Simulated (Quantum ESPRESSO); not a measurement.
## Simulated XPS, UPS and emission spectra of MnO2

Aim: the valence spectrum of MnO2 from He I to hard X-rays, and which orbitals make each feature.

Method: DFT, PBE, plane waves, ultrasoft GBRV pseudopotentials, scalar-relativistic, in the first sound run; inputs show where later runs differ, in Quantum ESPRESSO 7.5.

This is a report of a sequence of runs, with most program output left out.

## (1) The starting structure

Symmetry: P4_2/mnm, No. 136, tetragonal system. Conventional cell: a = 4.398 Å, b = 4.398 Å, c = 2.873 Å, α = 90.00°, β = 90.00°, γ = 90.00°. Nearest to Mn lie 6 O at 1.88 to 1.90 Å. Nearest to O lie 3 Mn at 1.88 to 1.90 Å. Farther neighbours and most contacts between anions are not listed.

## (2) The base run: self-consistent run

First the self-consistent run; potential, DOS and bands follow from it in later steps.

scf.in

```
&control
  calculation = 'scf'
  prefix = 'pes'
  outdir = './tmp'
  pseudo_dir = './pp'
  tprnfor = .true.
  tstress = .true.
/
&system
  ibrav = 0
  nat = 6
  ntyp = 2
  ecutwfc = 40.0
  ecutrho = 200.0
  occupations = 'smearing'
  nbnd = 45
  smearing = 'fd'
  degauss = 0.00147
  nspin = 2
  starting_magnetization(1) = 0.267
/
&electrons
  conv_thr = 3.6e-08
  mixing_beta = 0.3
  electron_maxstep = 120
/
ATOMIC_SPECIES
Mn 54.9380 mn_pbe_v1.5.uspp.F.UPF
O 15.9990 o_pbe_v1.2.uspp.F.UPF
CELL_PARAMETERS angstrom
 4.398300000 0.000000000 0.000000000
 0.000000000 4.398300000 0.000000000
 0.000000000 0.000000000 2.873000000
ATOMIC_POSITIONS crystal
Mn 0.500000000 0.500000000 0.500000000
Mn 0.000000000 0.000000000 0.000000000
O 0.805150000 0.194850000 0.500000000
O 0.694850000 0.694850000 0.000000000
O 0.194850000 0.805150000 0.500000000
O 0.305150000 0.305150000 0.000000000
K_POINTS automatic
6 6 8 0 0 0
```

The run is started by

```console
$ OMP_NUM_THREADS=1 mpirun -n 4 pw.x -nk 4 -in scf.in > scf.out
```

It took 34 s on 4 MPI ranks of Arm Neoverse V2, shared host.

Numbers from this step:

* free energy: -7507.0245 eV
* Fermi energy: 10.89 eV
* pressure: 6.56 GPa
* absolute magnetization: 6.19 μB
* magnetization: 6 μB
* site moments: 2.400, 2.400, 0.0941, 0.0941, 0.0941, 0.0941 μB

The cell carries a net spin moment of 6.00 μB and an absolute one of 6.19 μB.

## (3) The base run: levels for the DOS

The levels for the density of states are solved on the fixed potential, without another SCF cycle.

nscf.in, as its differences from scf.in of step 2:

```diff
@@ -1,3 +1,3 @@
 &control
-  calculation = 'scf'
+  calculation = 'nscf'
   prefix = 'pes'
@@ -5,4 +5,3 @@
   pseudo_dir = './pp'
-  tprnfor = .true.
-  tstress = .true.
+  verbosity = 'high'
 /
@@ -25,2 +24,3 @@
   electron_maxstep = 120
+  diago_full_acc = .true.
 /
@@ -41,2 +41,2 @@
 K_POINTS automatic
-6 6 8 0 0 0
+8 8 14 0 0 0
```

The run is started by

```console
$ OMP_NUM_THREADS=1 mpirun -n 4 pw.x -nk 4 -in nscf.in > nscf.out
```

Wall time 41 s (4 MPI ranks).

Numbers from this step:

```yaml
fermi_energy: 10.88 eV
```

## (4) Projected DOS and spectra

projwfc.x splits the states by atom and shell, which the spectra need, since each shell has its own cross section.

projwfc.in

```
&projwfc
  prefix = 'pes'
  outdir = './tmp'
  filpdos = 'pes'
  ngauss = 0
  degauss = 0.00735
  DeltaE = 0.05
  Emin = -25.12
  Emax = 22.88
/
```

The run is started by

```console
$ OMP_NUM_THREADS=1 mpirun -n 4 projwfc.x -nk 4 -in projwfc.in > projwfc.out
```

It took 3.7 s on 4 MPI ranks.

This step gave:

| Item | Value |
| --- | --- |
| zero of energy | Fermi level |
| share of occupied states in no projected shell | 0.0016 of the occupied states in the window |
| DOS at the Fermi level | 0.5387 states/eV/cell |

The DOS has structure finer than the step of the table below, so its rows give means over 1 eV, whole bins alone (the curve runs from -21.7 to 12.0 eV). Peaks (eV: height): total -17.9: 10.2, -6.4: 5.79, -3.9: 6.13, 1.2: 6.53; O 2p -6.4: 3.70, -3.9: 4.02, -2.5: 2.84, -1.6: 3.85; Mn 3d -2.6: 2.23, -2.1: 2.79, 1.2: 5.45, 2.2: 3.18; Mn 4p -17.9: 1.26, -6.5: 0.283, -3.9: 0.259; Mn 4s -18.9: 0.277, -6.4: 0.192, 9.2: 0.0868, 10.3: 0.0965.

DOS against E, zero at the Fermi level; means over each step; values in states/eV/cell:

```
E (eV)   total     O 2p    Mn 3d    Mn 4p    Mn 4s     O 2s
   -21       0        0        0        0        0        0
   -20   0.259  0.00129  0.00121   0.0358   0.0650    0.155
   -19    1.91   0.0138   0.0424    0.340    0.231     1.28
   -18    5.81   0.0121    0.326    0.748   0.0768     4.64
   -17  0.0234   1.5e-5   8.9e-4  0.00328   1.4e-5   0.0191
   -16       0        0        0        0        0        0
   -15       0        0        0        0        0        0
   -14       0        0        0        0        0        0
   -13       0        0        0        0        0        0
   -12       0        0        0        0        0        0
   -11       0        0        0        0        0        0
   -10       0        0        0        0        0        0
    -9       0        0        0        0        0        0
    -8   0.254    0.149   0.0815  0.00318   0.0163  0.00346
    -7    2.85     1.78    0.808    0.118    0.119   0.0218
    -6    4.86     3.03     1.47    0.216    0.104   0.0313
    -5    3.94     2.53     1.16    0.121   0.0750   0.0476
    -4    5.16     3.40     1.44    0.206   0.0589   0.0494
    -3    4.08     2.44     1.47    0.108   0.0256   0.0247
    -2    4.57     2.56     1.88   0.0657   0.0252   0.0315
    -1    3.07     2.01    0.979   0.0387  0.00449   0.0188
     0    1.85    0.724     1.06   0.0109  0.00357   0.0369
     1    4.76    0.712     3.88   0.0254   0.0171    0.101
     2    3.77     1.15     2.44   0.0321  0.00586    0.112
     3    2.73    0.977     1.60   0.0204  0.00450    0.107
     4    1.87    0.686     1.12   0.0125  0.00240   0.0389
     5   0.233   0.0943    0.135   1.0e-3   1.5e-4  0.00112
     6       0        0        0        0        0        0
     7  1.1e-4        0        0        0   6.6e-5   4.1e-5
     8  0.0604  0.00202   1.5e-4  0.00935   0.0257   0.0216
     9   0.230   0.0186   9.6e-4   0.0687   0.0609   0.0748
    10   0.465   0.0561  0.00250    0.188   0.0755    0.128
    11    1.08    0.130  0.00441    0.569   0.0932    0.227
```

Sums over each group's atoms; a table of it gives point samples, which can step over narrow peaks. DOS of the group against E, zero at the Fermi level; values in states/eV:

```
E (eV)  O3: O 2p  Mn1: Mn 3d  Mn1: Mn 4p  Mn1: Mn 4s  O3: O 2s
 -20.0    5.8e-4      5.4e-4      0.0145      0.0465    0.0924
 -17.5    7.8e-4      0.0434       0.118      9.1e-4     0.743
 -15.0         0           0           0           0         0
 -12.5         0           0           0           0         0
 -10.0         0           0           0           0         0
  -7.5     0.540       0.298      0.0186      0.0504    0.0112
  -5.0      2.18        1.00      0.0961      0.0693    0.0434
  -2.5      2.53        1.67      0.0812      0.0229    0.0205
   0.0     0.441       0.469     0.00370     0.00133    0.0172
   2.5      1.43        2.40      0.0285     0.00510     0.145
   5.0    0.0385      0.0555      2.7e-4      8.2e-5    3.2e-4
   7.5         0           0      5.1e-6     0.00151    9.3e-4
  10.0    0.0532     0.00237       0.178      0.0717     0.123
```

Simulated valence spectra by photon energy, shown to 13 eV, since a deeper line would dwarf them at some energies; the 100 % can be that line's tail at the edge; this run's widths, added to any smearing of the DOS itself: Gaussian 0.6 eV, Lorentzian 0.2 eV plus 0.05 an eV of depth. Intensity against binding energy, zero at the Fermi level; values in % of the maximum within 13 eV:

```csv
binding energy (eV),21.2 eV,150 eV,1486.7 eV,8047.8 eV
-1.0,2.68,2.98,3.44,3.40
-0.5,5.59,6.46,6.80,4.97
0.0,23.5,28.5,27.9,13.6
0.5,48.2,55.2,53.3,25.6
1.0,61.7,61.8,58.9,32.8
1.5,89.0,91.6,88.8,53.8
2.0,82.9,99.8,99.9,59.8
2.5,77.1,93.7,93.7,56.0
3.0,79.4,85.5,84.9,56.5
3.5,90.5,88.3,87.6,66.0
4.0,99.9,93.7,95.1,84.3
4.5,89.0,83.0,86.8,89.1
5.0,79.2,76.2,80.4,84.7
5.5,81.3,79.8,83.3,84.8
6.0,85.5,84.2,87.6,92.1
6.5,78.3,75.9,80.8,99.5
7.0,52.2,50.6,56.1,79.8
7.5,26.5,26.5,30.8,47.5
8.0,11.7,11.9,15.0,24.6
8.5,5.51,5.74,8.25,14.3
9.0,3.32,3.60,6.09,11.4
9.5,2.32,2.65,5.33,10.8
10.0,1.75,2.14,5.10,11.0
10.5,1.38,1.83,5.15,11.7
11.0,1.12,1.64,5.43,12.8
11.5,-,1.54,5.90,14.4
12.0,-,1.51,6.58,16.5
12.5,-,1.54,7.54,19.2
```

Maxima picked by a test of local sharpness, so broad peaks and shoulders can be missing; peaks within 0.45 eV of a curve's cut are left out. Valence peaks, by row:

```
photon energy (eV)  binding energy (eV)  height (% of the maximum within 13 eV)  main shell  its share (%)
              21.2                6.098                                   85.74        O 2p          88.58
              21.2                3.998                                     100        O 2p          89.66
              21.2                1.598                                   90.61        O 2p          87.25
               150                18.05                                   62.76        O 2s          89.13
               150                6.048                                   84.34       Mn 3d          57.22
               150                3.948                                   94.06       Mn 3d          54.72
               150                1.948                                     100       Mn 3d          66.39
              1487                18.05                                   490.6        O 2s           96.5
              1487                6.098                                    87.9       Mn 3d          58.91
              1487                3.998                                   95.25       Mn 3d           57.7
              1487                1.998                                     100       Mn 3d          71.97
              8048                18.05                                    1310        O 2s           96.1
              8048                6.448                                     100       Mn 4s          57.64
              8048                4.398                                    89.5       Mn 4s           38.6
              8048                1.898                                   60.19       Mn 3d          32.52
```

The intensity has structure finer than the step of the table below, so its rows give means over 1 eV, whole bins alone (the curve runs from -21.7 to 1.38 eV). Peaks (eV: height): Mn L-alpha -2.1: 99.9; O K -4.0: 99.8, -1.5: 93.6; O K, E along x -6.4: 78.7, -4.0: 92.8, -1.5: 116; O K, E along y -6.4: 78.7, -4.0: 92.8, -1.5: 116; O K, E along z -5.3: 110, -3.9: 115.

Shapes are the site's partial DOS without matrix elements, which overweights lines from ligand s bands. The intensity by emission energy less the core level's binding energy, zero at the Fermi level; means over each step; values in % of the unpolarised maximum:

```csv
emission energy less the core level's binding energy (eV),Mn L-alpha,O K,"O K, E along x","O K, E along y","O K, E along z"
-21,0.643,0.147,0.150,0.150,0.139
-20,1.36,0.229,0.246,0.246,0.194
-19,4.05,0.413,0.462,0.462,0.315
-18,8.12,0.421,0.462,0.462,0.340
-17,3.51,0.282,0.293,0.293,0.262
-16,1.27,0.276,0.276,0.276,0.276
-15,0.821,0.319,0.316,0.316,0.325
-14,0.733,0.391,0.386,0.386,0.400
-13,0.783,0.498,0.492,0.492,0.509
-12,0.944,0.665,0.659,0.659,0.675
-11,1.26,0.944,0.943,0.943,0.945
-10,1.88,1.48,1.50,1.50,1.44
-9,3.48,2.85,3.01,3.01,2.52
-8,11.4,10.8,12.9,12.9,6.49
-7,41.2,49.2,53.5,53.5,40.4
-6,67.4,79.8,69.5,69.5,100
-5,62.4,75.1,62.7,62.7,100
-4,72.2,92.9,85.8,85.8,107
-3,77.9,73.0,67.9,67.9,83.3
-2,92.3,74.9,85.5,85.5,53.6
-1,56.9,60.3,79.1,79.1,22.6
0,29.5,21.7,30.8,30.8,3.35
```

Window up to 12.0 eV. Shell moments, by row:

```
element  shell  occupied states an atom  centre of occupied part (eV)  rms width of occupied part (eV)  centre up to the window's top (eV)  rms width up to the window's top (eV)
     Mn     4s                    0.401                        -11.72                            6.858                              -5.201                                  11.44
     Mn     4p                    1.007                        -12.29                             6.92                              -1.905                                  12.62
     Mn     3d                    5.094                        -4.181                            3.343                              -1.188                                  3.973
      O     2s                    1.582                         -17.7                             2.72                              -14.16                                  9.242
      O     2p                    4.646                        -3.934                            2.047                              -2.671                                  3.463
```

Recipe: projected DOS times atomic cross section and asymmetry factor (linear light, 30° from the polarisation), occupied states only, Fermi edge at 77 K, a Lorentzian width of 0.2 eV growing by 0.05 eV per eV of binding energy, and a resolution of 0.6 eV. Curves are cut 10 eV under the photon energy, above any shell that the free atom's threshold puts out of reach, or at the lower edge of the window: 11.2 eV at 21.2 eV, 21.7 eV at 150 eV, 21.7 eV at 1486.7 eV and 21.7 eV at 8047.8 eV. Matrix elements of the solid and inelastic losses aren't modelled, nor non-dipole terms, which matter above 3 keV.

Share of each shell in the spectrum's area (%), by photon energy:

```
shell  21.2 eV  150 eV  1486.7 eV  8047.8 eV
Mn 4s      0.1     0.2        2.7       10.2
Mn 3d     12.0    49.3       22.0        2.9
 O 2s      0.0    18.8       66.2       84.2
 O 2p     87.8    31.5        7.7        1.5
```

The DOS is smeared over a finite mesh, so a small value at the Fermi level depends on both. At the Fermi level the DOS is 0.54 states/eV a cell, and on the broadened curves O 2p holds 51 % of the total there.

## (5) The base run: bands

The bands are solved at chosen points on the fixed potential.

bands.in, as its differences from nscf.in of step 3:

```diff
@@ -1,3 +1,3 @@
 &control
-  calculation = 'nscf'
+  calculation = 'bands'
   prefix = 'pes'
@@ -40,3 +40,12 @@
 O 0.305150000 0.305150000 0.000000000
-K_POINTS automatic
-8 8 14 0 0 0
+K_POINTS crystal
+93
+ 0.00000000 0.00000000 0.00000000 1
+ 0.00000000 0.05000000 0.00000000 1
+ 0.00000000 0.10000000 0.00000000 1
+ 0.00000000 0.15000000 0.00000000 1
+ 0.00000000 0.20000000 0.00000000 1
+ 0.00000000 0.25000000 0.00000000 1
+ ! [... 85 more points ...]
+ 0.50000000 0.50000000 0.45000000 1
+ 0.50000000 0.50000000 0.50000000 1
```

The run is started by

```console
$ OMP_NUM_THREADS=1 mpirun -n 4 pw.x -nk 4 -in bands.in > bands.out
```

Elapsed: 31 s, on 4 MPI ranks.

Electronic bands along the path, in eV, zero at the Fermi level; # counts the bands kept:

```csv
point,up #17,up #18,up #19,up #20,down #12,down #13,down #14,down #15
Γ,-0.74,-0.23,-0.15,2.70,-0.40,0.14,0.45,0.58
halfway,-0.89,-0.33,0.79,2.55,-0.66,0.45,0.81,0.82
X,-0.72,-0.72,2.19,2.19,-1.25,0.82,0.82,1.16
halfway,-0.29,-0.29,1.82,1.82,-1.72,0.57,0.57,0.87
M,-0.06,-0.06,1.44,1.44,-1.99,0.18,0.18,0.59
halfway,-0.60,-0.19,0.92,2.44,-0.92,0.21,0.58,0.87
Γ,-0.74,-0.23,-0.15,2.70,-0.40,0.14,0.45,0.58
halfway,-0.59,-0.43,0.59,1.88,-0.95,0.61,0.66,1.01
Z,-0.19,-0.19,1.26,1.26,-2.44,1.11,1.11,1.42
halfway,-0.14,-0.14,0.52,0.52,-2.37,0.93,0.93,1.12
R,-0.08,-0.08,0.18,0.18,-1.61,0.30,0.30,1.13
halfway,-0.30,-0.30,0.68,0.68,-1.55,0.59,0.59,1.14
A,-0.78,-0.78,1.70,1.70,-1.52,1.09,1.09,1.16
halfway,-0.50,-0.05,0.11,1.69,-1.79,0.54,1.12,1.14
Z,-0.19,-0.19,1.26,1.26,-2.44,1.11,1.11,1.42
jump to X,-0.72,-0.72,2.19,2.19,-1.25,0.82,0.82,1.16
halfway,-0.62,-0.62,0.94,0.94,-1.50,0.91,0.91,1.39
R,-0.08,-0.08,0.18,0.18,-1.61,0.30,0.30,1.13
jump to M,-0.06,-0.06,1.44,1.44,-1.99,0.18,0.18,0.59
halfway,-0.50,-0.50,1.82,1.82,-2.42,0.82,0.82,1.16
A,-0.78,-0.78,1.70,1.70,-1.52,1.09,1.09,1.16
```

Of the bands kept, 1 crosses the Fermi level on this path, both spins counted.

## (6) With a Hubbard U: self-consistent run

This step: DFT, PBE+U, plane waves, ultrasoft GBRV pseudopotentials, scalar-relativistic (Quantum ESPRESSO 7.5).

Semilocal functionals spread d and f electrons too much; a Hubbard U localises them.

Edit scf.in of step 2 so:

```diff
@@ -42 +42,3 @@
 6 6 8 0 0 0
+HUBBARD (ortho-atomic)
+U Mn-3d 3.9
```

The run is started by

```console
$ OMP_NUM_THREADS=1 mpirun -n 4 pw.x -nk 4 -in scf.in > scf.out
```

Wall time 45 s (4 MPI ranks).

Numbers from this step:

```
free energy            : -7501.8350 eV
Fermi energy           : 10.47 eV
pressure               : 12.20 GPa
absolute magnetization : 6.87 μB
magnetization          : 6.03 μB
site moments           : 2.692, 2.692, -0.0577, -0.0577, -0.0577, -0.0577 μB
```

For the absolute magnetization, step 2 gave 6.19 μB; this run, with PBE+U ultrasoft GBRV, gives 6.87 μB (+11 %).

## (7) With a Hubbard U: levels for the DOS

Edit nscf.in of step 3 so:

```diff
@@ -42 +42,3 @@
 8 8 14 0 0 0
+HUBBARD (ortho-atomic)
+U Mn-3d 3.9
```

The run is started by

```console
$ OMP_NUM_THREADS=1 mpirun -n 4 pw.x -nk 4 -in nscf.in > nscf.out
```

The job ended after 41 s (4 MPI ranks; 2.7 min of CPU time).

This step gave:

```yaml
fermi_energy: 10.49 eV
```

## (8) Projected DOS and spectra

Edit projwfc.in of step 4 so:

```diff
@@ -7,4 +7,4 @@
   DeltaE = 0.05
-  Emin = -25.12
-  Emax = 22.88
+  Emin = -25.51
+  Emax = 22.49
 /
```

The run is started by

```console
$ OMP_NUM_THREADS=1 mpirun -n 4 projwfc.x -nk 4 -in projwfc.in > projwfc.out
```

It took 3.7 s on 4 MPI ranks.

Numbers from this step:

| Property | Result |
| --- | --- |
| share of occupied states in no projected shell | 0.0019 of the occupied states in the window |
| DOS at the Fermi level | 0.4296 states/eV/cell |

The DOS has structure finer than the step of the table below, so its rows give means over 2 eV, whole bins alone (the curve runs from -21.2 to 12.0 eV). Peaks (eV: height): total -17.4: 13.2, -4.6: 6.85, -1.2: 5.75, 2.8: 6.99; O 2p -4.6: 3.03, -3.1: 3.81, -1.2: 4.94, -0.5: 4.23; Mn 3d -5.1: 3.58, 2.5: 4.84, 2.8: 5.33, 4.6: 1.68; Mn 4p -17.4: 1.55, -5.4: 0.265, -3.1: 0.312; Mn 4s -18.5: 0.288, -6.1: 0.179, -3.1: 0.111, 11.5: 0.127.

Table of DOS by E, zero at the Fermi level; means over each step; values in states/eV/cell:

| E (eV) | total | O 2p | Mn 3d | Mn 4p | Mn 4s | O 2s |
| --- | --- | --- | --- | --- | --- | --- |
| -20 | 0.129 | 6.5e-4 | 6.0e-4 | 0.0175 | 0.0331 | 0.0765 |
| -18 | 3.87 | 0.0135 | 0.187 | 0.549 | 0.155 | 2.96 |
| -16 | 0.00360 | 0 | 1.4e-4 | 5.2e-4 | 2.1e-6 | 0.00293 |
| -14 | 0 | 0 | 0 | 0 | 0 | 0 |
| -12 | 0 | 0 | 0 | 0 | 0 | 0 |
| -10 | 0 | 0 | 0 | 0 | 0 | 0 |
| -8 | 0.889 | 0.362 | 0.477 | 0.0245 | 0.0192 | 0.00568 |
| -6 | 4.12 | 2.01 | 1.85 | 0.129 | 0.0978 | 0.0275 |
| -4 | 4.77 | 2.72 | 1.74 | 0.174 | 0.0847 | 0.0454 |
| -2 | 3.73 | 2.97 | 0.570 | 0.118 | 0.0180 | 0.0385 |
| 0 | 1.87 | 1.42 | 0.378 | 0.0132 | 0.00189 | 0.0454 |
| 2 | 3.29 | 0.775 | 2.39 | 0.0178 | 0.00906 | 0.0762 |
| 4 | 2.99 | 0.732 | 2.14 | 0.0211 | 0.00513 | 0.0765 |
| 6 | 0.349 | 0.126 | 0.216 | 0.00169 | 3.2e-4 | 0.00268 |
| 8 | 0.0335 | 0.00119 | 9.9e-5 | 0.00520 | 0.0141 | 0.0121 |
| 10 | 0.354 | 0.0394 | 0.00190 | 0.131 | 0.0686 | 0.104 |

The two runs compared:

| quantity | this run | base run | difference |
| --- | --- | --- | --- |
| DOS at the Fermi level (states/eV/cell) | 0.4296 | 0.5387 | -0.109 |

## (9) With a Hubbard U: bands

Edit bands.in of step 5 so:

```diff
@@ -51 +51,3 @@
  0.50000000 0.50000000 0.50000000 1
+HUBBARD (ortho-atomic)
+U Mn-3d 3.9
```

The run is started by

```console
$ OMP_NUM_THREADS=1 mpirun -n 4 pw.x -nk 4 -in bands.in > bands.out
```

Run time: 32 s. Hardware: 4 MPI ranks.

The electronic bands at the labelled points (eV, zero at the Fermi level; # counts the bands kept):

| point | up #17 | up #18 | up #19 | up #20 | down #9 | down #10 | down #11 | down #12 |
| --- | --- | --- | --- | --- | --- | --- | --- | --- |
| Γ | -0.57 | -0.45 | -0.01 | 2.90 | -1.33 | -0.58 | -0.58 | 0.12 |
| halfway | -0.94 | -0.27 | 0.92 | 2.77 | -1.71 | -1.58 | -0.90 | -0.17 |
| X | -0.77 | -0.77 | 2.33 | 2.33 | -2.41 | -2.41 | -0.77 | -0.77 |
| halfway | -0.32 | -0.32 | 1.89 | 1.89 | -2.31 | -2.31 | -1.17 | -1.17 |
| M | -0.10 | -0.10 | 1.37 | 1.37 | -2.09 | -2.09 | -1.58 | -1.58 |
| halfway | -0.39 | -0.20 | 0.91 | 2.69 | -1.90 | -1.88 | -1.23 | -0.45 |
| Γ | -0.57 | -0.45 | -0.01 | 2.90 | -1.33 | -0.58 | -0.58 | 0.12 |
| halfway | -0.52 | -0.52 | 0.47 | 2.04 | -2.70 | -1.66 | -1.66 | -0.47 |
| Z | -0.31 | -0.31 | 1.26 | 1.26 | -2.46 | -2.46 | -1.85 | -1.85 |
| halfway | -0.28 | -0.28 | 0.47 | 0.47 | -2.14 | -2.14 | -1.75 | -1.75 |
| R | -0.28 | -0.28 | 0.10 | 0.10 | -2.27 | -2.27 | -1.17 | -1.17 |
| halfway | -0.34 | -0.34 | 0.68 | 0.68 | -1.70 | -1.70 | -1.07 | -1.07 |
| A | -0.54 | -0.54 | 1.84 | 1.84 | -1.26 | -1.26 | -1.00 | -1.00 |
| halfway | -0.48 | -0.17 | 0.00 | 1.77 | -1.89 | -1.81 | -1.73 | -1.29 |
| Z | -0.31 | -0.31 | 1.26 | 1.26 | -2.46 | -2.46 | -1.85 | -1.85 |
| jump to X | -0.77 | -0.77 | 2.33 | 2.33 | -2.41 | -2.41 | -0.77 | -0.77 |
| halfway | -0.60 | -0.60 | 1.05 | 1.05 | -2.35 | -2.35 | -0.93 | -0.93 |
| R | -0.28 | -0.28 | 0.10 | 0.10 | -2.27 | -2.27 | -1.17 | -1.17 |
| jump to M | -0.10 | -0.10 | 1.37 | 1.37 | -2.09 | -2.09 | -1.58 | -1.58 |
| halfway | -0.42 | -0.42 | 1.88 | 1.88 | -1.91 | -1.91 | -1.72 | -1.72 |
| A | -0.54 | -0.54 | 1.84 | 1.84 | -1.26 | -1.26 | -1.00 | -1.00 |

Of the bands kept, 2 cross the Fermi level on this path, both spins counted.

(Continued in part 2 of 3.)

[Logs are printed without paths, hosts, clocks, repeated set-up lines and the standing remarks that a program may print on its own settings, such as how far it seeks lower states.]

[Hosts, paths, dates, database ids (printed as entryN), source tags and the programs' standing remarks are cut or masked in the printed files.]

[Maps of the electrostatic potential energy from the unnamed code leave out the sawtooth potential of an applied field or a dipole correction, so their vacuum need not be flat; work functions include it.]

[Peak lists hold at most the 14 tallest peaks of each spectrum; further lines can be left out.]
